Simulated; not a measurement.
# Simulated STM of Fe monolayer on Ru(0001), started antiferromagnetic, part 4 of 5

Wanted: filled- and empty-state images of Fe monolayer on Ru(0001), started antiferromagnetic.

Plane-wave DFT, PBE, built-in PAW (the session's first sound run).

So far, work function, upper face (eV): step 2 (relaxing the slab, PBE) 4.68; step 3 (band densities for the images, PBE) 4.68; step 4 (another functional: hamiltonian.xc = "lda") 5.00.

### 5. Another functional: hamiltonian.xc = "rpbe"

This step: plane-wave DFT, RPBE, built-in PAW; Tersoff-Hamann images, but for the change named below.

The geometry is kept and the functional is RPBE; other changes against the main runs: but for the change named below files.

input.yaml

```yaml
crystal:
  lattice:
    - [5.4, 0.0, 0.0]
    - [1.35, 2.3382685902, 0.0]
    - [0.0, 0.0, 25.4305687671]
  atoms:
    - { symbol: Ru, position: [0.0, 0.0, 0.3342434091] }
    - { symbol: Ru, position: [0.5, 0.0, 0.3342434091] }
    - { symbol: Ru, position: [0.33333333, 0.66666667, 0.4183311863] }
    - { symbol: Ru, position: [0.83333333, 0.66666667, 0.4183311863] }
    - { symbol: Ru, position: [1.16559e-05, -1.16559e-05, 0.5028913296] }
    - { symbol: Ru, position: [0.5000116505, -1.16505e-05, 0.5028913288] }
    - { symbol: Ru, position: [0.3324167445, 0.6675832555, 0.5882355172] }
    - { symbol: Ru, position: [0.8324167237, 0.6675832763, 0.5882355147] }
    - { symbol: Fe, position: [-0.0002903159, 0.0002903159, 0.6664748159], spin: 3.0 }
    - { symbol: Fe, position: [0.4997096876, 0.0002903124, 0.6664748197], spin: -3.0 }
magnetization:
  spin_polarized: true
kpoints:
  mp_grid: { grid: [12, 24, 1] }
hamiltonian:
  xc: rpbe
scf:
  occupations: { method: fermi_dirac, width: 0.05 }
  convergence: { dr2_threshold: 1.0e-09 }
  n_extra_bands: 22
efield:
  axis: 3
  dipole_correction: true
  ramp_position: 0.97
  ramp_width: 0.06
output:
  band_densities: [{ e_range: [-0.5, 0] }, { e_range: [0, 0.5] }]
  write_potential: true
  write_density: true
  volumetric_format: npy
```

Command:

```bash
dft run input.yaml --threads 4 --pin off --max-ram 12288MiB --backend cpu --events-out ev --progress --plain --runs-dir out
```

Numbers of over 12 decimals in the logs are rounded to 6 here.

The log of the run:

```text
[...]
Crystal: 10 atoms, lattice volume = 321.103 Å³
Basis set: ecut = 420 eV, 6283 PW (Γ)
Bands: 102, of which v1, the nominal top of the filled ones, is band 80 counted from 1 (79 counted from 0)
Symmetry: 2 space group operations
k-points: 85 of 288 (time reversal used)
[...]
Starting moments: Σ|m| = 6 μB on 2 of 10 sites
[...]
SCF iter   1: F=—  HF=-56058.768222 eV  |F-HF|=—  |Δ(HF+E_count)|=         —  Δρ=3.83e-2 (↑3.83e-2 ↓3.83e-2)  dr2=5.61e1  dr2_m=2.35e-1  M=-0.000 μB ∫|m|=5.624 μB  β_m=0.30  ethr=3.10e-3  p=0.000 e·Å  D=9.64e-7 V/Å  ΔV_dip=-0.00 eV  dr2_dipole=1.93e1  V_vac-E_F(+/−)=6.05/6.05 eV  ⟨swp⟩=7.7  Hψ=73200  notcnv=0  defer=489
[...]
SCF iter  18: F=-56054.451963 eV  HF=-56054.451963 eV  |F-HF|=2.18e-10  |Δ(HF+E_count)|=  8.22e-10  Δρ=3.36e-7 (↑3.27e-7 ↓3.36e-7)  dr2=5.33e-10  dr2_m=2.55e-10  M=0.000 μB ∫|m|=6.249 μB  ethr=1.00e-12  p=0.025 e·Å  D=1.38e-2 V/Å  ΔV_dip=-0.35 eV  dr2_dipole=6.31e-11  V_vac-E_F(+/−)=4.53/4.88 eV  ⟨swp⟩=11.8  Hψ=70262  notcnv=0
SCF 1 converged in 18 iterations: F = -56054.451963 eV  dr2 = 5.33e-10
[...]
SCF converged after 18 iterations
Magnetization: 0.0000 μB (80.0000 up, 80.0000 down)
Absolute magnetization: 6.2618 μB (∫|ρ↑−ρ↓|, with the PAW one-centre terms)
[...]
Per-site moments (μB) at R_I (Å): [(0.072728, 1.091587), (-0.072728, 1.091587), (0.049612, 1.091587), (-0.049612, 1.091587), (0.070112, 1.095582), (-0.070112, 1.095582), (0.015399, 1.041892), (-0.015399, 1.041892), (2.604265, 1.041892), (-2.604262, 1.041892)]
Free energy (F): -56054.451963 eV
[...]
Internal energy: -56054.363100 eV  (E = F + TS)
E sigma→0 (E₀):  -56054.407532 eV
Entropy (-TS):   -0.088863 eV (-8.886 meV/atom)
Fermi energy:    6.645631 eV
Dipole field:    D = 0.013817 V/Å  (p = 0.024519 e·Å, saw-weighted, corrected)
Work function:   Φ+ = 4.5287 eV   Φ− = 4.8801 eV
[...]
--- Band table (eV; the first three rows and the last of 170) ---
  k-point 0 ↑: bands = [... 76 lower, 6.3505, 6.3600, 6.5852, 6.8434, 6.8581, 6.9678, 7.2196, 7.3087, ... 18 higher]
  k-point 1 ↑: bands = [... 76 lower, 6.2586, 6.3754, 6.5527, 6.6922, 6.7688, 6.9343, 7.1057, 7.2130, ... 18 higher]
  k-point 2 ↑: bands = [... 76 lower, 6.0835, 6.2458, 6.4084, 6.4620, 6.6081, 6.6866, 6.9195, 7.0442, ... 18 higher]
  k-point 84 ↓: bands = [... 76 lower, 5.8536, 6.5654, 6.6775, 6.7278, 6.7854, 7.0858, 7.4111, 7.6491, ... 18 higher]
--- Band densities, each state counted as filled ---
  window                                       electrons  max residual (eV)  cut levels
  e_range: [-0.5, 0]                 2.833333 + 2.833333             4.4e-6           0
  e_range: [0, 0.5]                  3.145833 + 3.145833             3.3e-4           0
```

The job ended after 5.4 min (4 threads of Arm Neoverse V2, shared host; peak memory 5.2 GiB).

This step gave:

```
energy at zero smearing        : -56054.4075 eV
work function, upper face      : 4.529 eV
work function, lower face      : 4.880 eV
dipole along the normal        : 0.02452 e·Å
decay constant at -0.5 V       : 1.110 Å⁻¹
decay constant at +0.5 V       : 1.040 Å⁻¹
step between the vacuum levels : -0.3514 eV
```

Tip height over the top atom over a1 and a2. Constant current at the density 3.474e-04 e/Å^3, sample bias -0.5 V.

Ten even steps from '_' (2.992 Å) to '@' (3.006 Å):
```
____::++##@@@@##++::____::++##@@@@##++::
____::++##@@@@##++::____::++##@@@@##++::
____::++##%%@@##++::____::++##%%@@##++::
....::++##%%%%##++--....::++##%%%%##++--
::..::++##%%%%##++--::..::++##%%%%##++--
::::--++##%%%%##++==::::--++##%%%%##++==
::::--++##%%%%##++==::::--++##%%%%##++==
----==++##@@%%##++==----==++##@@%%##++==
----++**##@@@@##++==----++**##@@@@##++==
----++**%%@@@@##++==----++**%%@@@@##++==
----++##%%@@@@##++==----++##%%@@@@##++==
----++##%%@@@@##++==----++##%%@@@@##++==
::--++##@@@@@@##++--::--++##@@@@@@##++--
::--++##@@@@@@##++--::--++##@@@@@@##++--
::::++##@@@@@@##++::::::++##@@@@@@##++::
..::==**%%@@@@##++::..::==**%%@@@@##++::
__..--**%%@@@@##++::__..--**%%@@@@##++::
__..--++%%@@@@##++..__..--++%%@@@@##++..
____::++##@@@@##++..____::++##@@@@##++..
____::++##@@@@##++..____::++##@@@@##++..
```
Columns: a1 from 0 to 0.95; rows upwards: a2 from 0 to 0.95.

Tip height over the top atom over a1 and a2. Constant current at the density 3.474e-04 e/Å^3, sample bias -0.5 V, tip polarisation 0.4 along the up spin.

Ten even steps from '0' (2.92 Å) to '9' (3.05 Å):
```
99988653200012467899
99998754210012457899
99998764310012356889
99998764321012356789
99988765321112356788
99988765322122456788
88888765332223456788
88887765432223456788
88887665332233566788
88887654332334567788
88877654332334567888
88877654322334567888
88877653322234567888
98876643222234578899
98877543211234578899
99887643211124578899
99887643100123568999
99987643100023568899
99987653100013567899
99987653200012467899
```
Columns: a1 from 0 to 0.95; rows upwards: a2 from 0 to 0.95.

Tip height over the top atom over a1 and a2. Constant current at the density 2.766e-04 e/Å^3, sample bias +0.5 V.

Ten even steps from '_' (2.984 Å) to '@' (3.013 Å):
```
__..--++####**==::..__..--++####**==::..
....--++######**==::....--++######**==::
::::--++##%%%%##++--::::--++##%%%%##++--
----==++##%%@@%%**++----==++##%%@@%%**++
==--==++##@@@@@@%%**==--==++##@@@@@@%%**
++====++##%%@@@@%%##++====++##%%@@@@%%##
**++++++##%%@@@@@@%%**++++++##%%@@@@@@%%
##**++++**##@@@@@@%%##**++++**##@@@@@@%%
%%**++++**##%%@@@@@@%%**++++**##%%@@@@@@
%%##**++++**##%%%%%%%%##**++++**##%%%%%%
%%##**++++++**##%%%%%%##**++++++**##%%%%
####**++====++****######**++====++****##
******++==--====++********++==--====++**
++****++==------==++++****++==------==++
==++++++==--::::::--==++++++==--::::::--
--==++++==--::....::--==++++==--::....::
::--++++++--::..__..::--++++++--::..__..
..--==++++==--..____..--==++++==--..____
__::==++**++==::______::==++**++==::____
__..==++****++--..____..==++****++--..__
```
Columns: a1 from 0 to 0.95; rows upwards: a2 from 0 to 0.95.

Tip height over the top atom over a1 and a2. Constant current at the density 2.766e-04 e/Å^3, sample bias +0.5 V, tip polarisation 0.4 along the up spin.

Values in Å, 12 rows by 16 columns, each cell a mean:
```
3.018 3.019 3.019 3.015 3.005 2.991 2.975 2.960 2.953 2.962 2.977 2.993 3.006 3.013 3.015 3.016
3.016 3.018 3.020 3.020 3.014 3.004 2.990 2.975 2.963 2.965 2.977 2.991 3.004 3.011 3.014 3.015
3.014 3.015 3.018 3.020 3.019 3.013 3.003 2.990 2.978 2.975 2.980 2.991 3.002 3.009 3.013 3.013
3.010 3.010 3.012 3.015 3.018 3.016 3.012 3.004 2.994 2.987 2.988 2.994 3.003 3.008 3.011 3.011
3.007 3.005 3.005 3.007 3.011 3.013 3.013 3.010 3.004 2.998 2.996 2.999 3.005 3.009 3.011 3.010
3.005 3.001 2.998 2.998 3.001 3.005 3.009 3.011 3.009 3.006 3.003 3.004 3.008 3.010 3.012 3.010
3.005 2.999 2.992 2.988 2.988 2.992 2.997 3.003 3.008 3.009 3.008 3.009 3.010 3.013 3.013 3.011
3.008 3.000 2.992 2.984 2.978 2.978 2.983 2.990 3.001 3.006 3.009 3.011 3.012 3.014 3.015 3.013
3.011 3.004 2.994 2.983 2.972 2.967 2.968 2.975 2.988 2.999 3.006 3.010 3.013 3.015 3.016 3.015
3.014 3.009 3.000 2.989 2.973 2.962 2.956 2.959 2.972 2.987 2.999 3.008 3.013 3.016 3.017 3.017
3.017 3.014 3.008 2.997 2.981 2.966 2.954 2.950 2.959 2.975 2.991 3.003 3.011 3.015 3.017 3.017
3.018 3.017 3.014 3.007 2.992 2.976 2.960 2.950 2.951 2.966 2.983 2.998 3.009 3.014 3.017 3.017
```
Columns: a1 from 0 to 0.95; rows upwards: a2 from 0 to 0.95.

Site moment by atom:

| atom | site moment (μB) |
| --- | --- |
| Ru1 | 0.07 |
| Ru2 | -0.07 |
| Ru3 | 0.05 |
| Ru4 | -0.05 |
| Ru5 | 0.07 |
| Ru6 | -0.07 |
| Ru7 | 0.02 |
| Ru8 | -0.02 |
| Fe9 | 2.60 |
| Fe10 | -2.60 |

The work function comes to 4.53 eV, -0.15 eV from the first level.

### 6. A changed input

This step: plane-wave DFT, PBE, built-in PAW; Tersoff-Hamann images.

A run with a changed input: it repeats the earlier run that gave the images with kpoints.mp_grid.grid from [12, 24, 1] to [3, 6, 1]; its output block differs too.

input.yaml: that of step 5 with these lines changed.

```diff
@@ -19,5 +19,5 @@
 kpoints:
-  mp_grid: { grid: [12, 24, 1] }
+  mp_grid: { grid: [3, 6, 1] }
 hamiltonian:
-  xc: rpbe
+  xc: pbe
 scf:
```

The log of the run:

```text
[...]
Crystal: 10 atoms, lattice volume = 321.103 Å³
Basis set: ecut = 420 eV, 6283 PW (Γ)
Bands: 102, of which v1, the nominal top of the filled ones, is band 80 counted from 1 (79 counted from 0)
Symmetry: 2 space group operations
k-points: 8 of 18 (time reversal used)
[...]
Starting moments: Σ|m| = 6 μB on 2 of 10 sites
[...]
SCF iter   1: F=—  HF=-55990.811075 eV  |F-HF|=—  |Δ(HF+E_count)|=         —  Δρ=4.04e-2 (↑4.04e-2 ↓4.04e-2)  dr2=5.33e1  dr2_m=3.57e-1  M=0.000 μB ∫|m|=5.429 μB  β_m=0.30  ethr=3.10e-3  p=0.000 e·Å  D=9.64e-7 V/Å  ΔV_dip=-0.00 eV  dr2_dipole=1.76e1  V_vac-E_F(+/−)=6.06/6.06 eV  ⟨swp⟩=7.6  Hψ=6880  notcnv=0  defer=40
[...]
SCF iter  18: F=-55986.048647 eV  HF=-55986.048647 eV  |F-HF|=7.28e-11  |Δ(HF+E_count)|=  4.37e-11  Δρ=1.72e-7 (↑1.41e-7 ↓1.72e-7)  dr2=1.37e-10  dr2_m=5.23e-11  M=0.000 μB ∫|m|=6.054 μB  ethr=1.00e-12  p=0.020 e·Å  D=1.10e-2 V/Å  ΔV_dip=-0.28 eV  dr2_dipole=1.29e-12  V_vac-E_F(+/−)=4.62/4.90 eV  ⟨swp⟩=10.6  Hψ=5739  notcnv=0
SCF 1 converged in 18 iterations: F = -55986.048647 eV  dr2 = 1.37e-10
[...]
SCF converged after 18 iterations
Magnetization: 0.0000 μB (80.0000 up, 80.0000 down)
Absolute magnetization: 6.0666 μB (∫|ρ↑−ρ↓|, with the PAW one-centre terms)
[...]
Per-site moments (μB) at R_I (Å): [(0.044609, 1.091587), (-0.044609, 1.091587), (0.048229, 1.091587), (-0.048229, 1.091587), (0.077476, 1.095582), (-0.077476, 1.095582), (0.00930564, 1.041892), (-0.00930596, 1.041892), (2.549031, 1.041892), (-2.549029, 1.041892)]
Free energy (F): -55986.048647 eV
[...]
Internal energy: -55985.957297 eV  (E = F + TS)
E sigma→0 (E₀):  -55986.002972 eV
Entropy (-TS):   -0.091350 eV (-9.135 meV/atom)
Fermi energy:    6.602053 eV
Dipole field:    D = 0.011037 V/Å  (p = 0.019585 e·Å, saw-weighted, corrected)
Work function:   Φ+ = 4.6239 eV   Φ− = 4.9046 eV
[...]
--- Band table (eV; the first three rows and the last of 16) ---
  k-point 0 ↑: bands = [... 76 lower, 6.2362, 6.2518, 6.4800, 6.7289, 6.7410, 6.8406, 7.1132, 7.1929, ... 18 higher]
  k-point 1 ↑: bands = [... 76 lower, 5.4553, 5.6798, 5.7709, 5.9745, 6.0957, 6.3422, 6.6064, 6.8170, ... 18 higher]
  k-point 2 ↑: bands = [... 76 lower, 6.2815, 6.5448, 6.6400, 6.7953, 6.8263, 6.8529, 6.9981, 7.2603, ... 18 higher]
  k-point 7 ↓: bands = [... 76 lower, 5.7205, 5.8960, 5.9022, 6.1958, 6.3851, 6.4371, 6.6651, 6.7738, ... 18 higher]
--- Band densities, each state counted as filled ---
  window                                       electrons  max residual (eV)  cut levels
  e_range: [-0.5, 0]                 1.833333 + 1.833333             2.0e-6           0
  e_range: [0, 0.5]                  4.000000 + 4.000000             1.5e-5           0
```

Run time: 29 s. Hardware: 4 threads; peak memory 1.3 GiB.

| quantity | this run | earlier run | difference |
| --- | --- | --- | --- |
| work function, upper face (eV) | 4.624 | 4.683 | -0.059 |
| work function, lower face (eV) | 4.905 | 5.049 | -0.14 |
| dipole along the normal (e·Å) | 0.01958 | 0.02556 | -0.0060 |
| decay constant at -0.5 V (Å⁻¹) | 1.204 | 1.141 | 0.063 |
| corrugation at -0.5 V, setpoint from 3 Å (Å) | 0.01356 | 0.01092 | 0.0026 |
| corrugation at -0.5 V, setpoint from 3 Å, polarised tip (Å) | 0.1204 | 0.1222 | -0.0018 |
| decay constant at +0.5 V (Å⁻¹) | 1.058 | 1.070 | -0.013 |
| corrugation at +0.5 V, setpoint from 3 Å (Å) | 0.01914 | 0.02353 | -0.0044 |

What moves beyond 0.01 in its unit (for the dipole 0.5 % and 5e-5 e·Å, for corrugations under 0.1 Å a tenth of their size): dipole along the normal (-0.00598 e·Å), work function, lower face (-0.144 eV), decay constant at -0.5 V (+0.0626 Å⁻¹), work function, upper face (-0.0588 eV) and corrugation at +0.5 V, setpoint from 3 Å (-0.00439 Å), among others.

The change shows in the results, which are not taken further.

(Part 4 of 5 ends here.)

[Logs are printed without paths, hosts, clocks, repeated set-up lines and the standing remarks that a program may print on its own settings, such as how far it seeks lower states.]

[Hosts, paths, dates, database ids (printed as entryN), source tags and the programs' standing remarks are cut or masked in the printed files.]
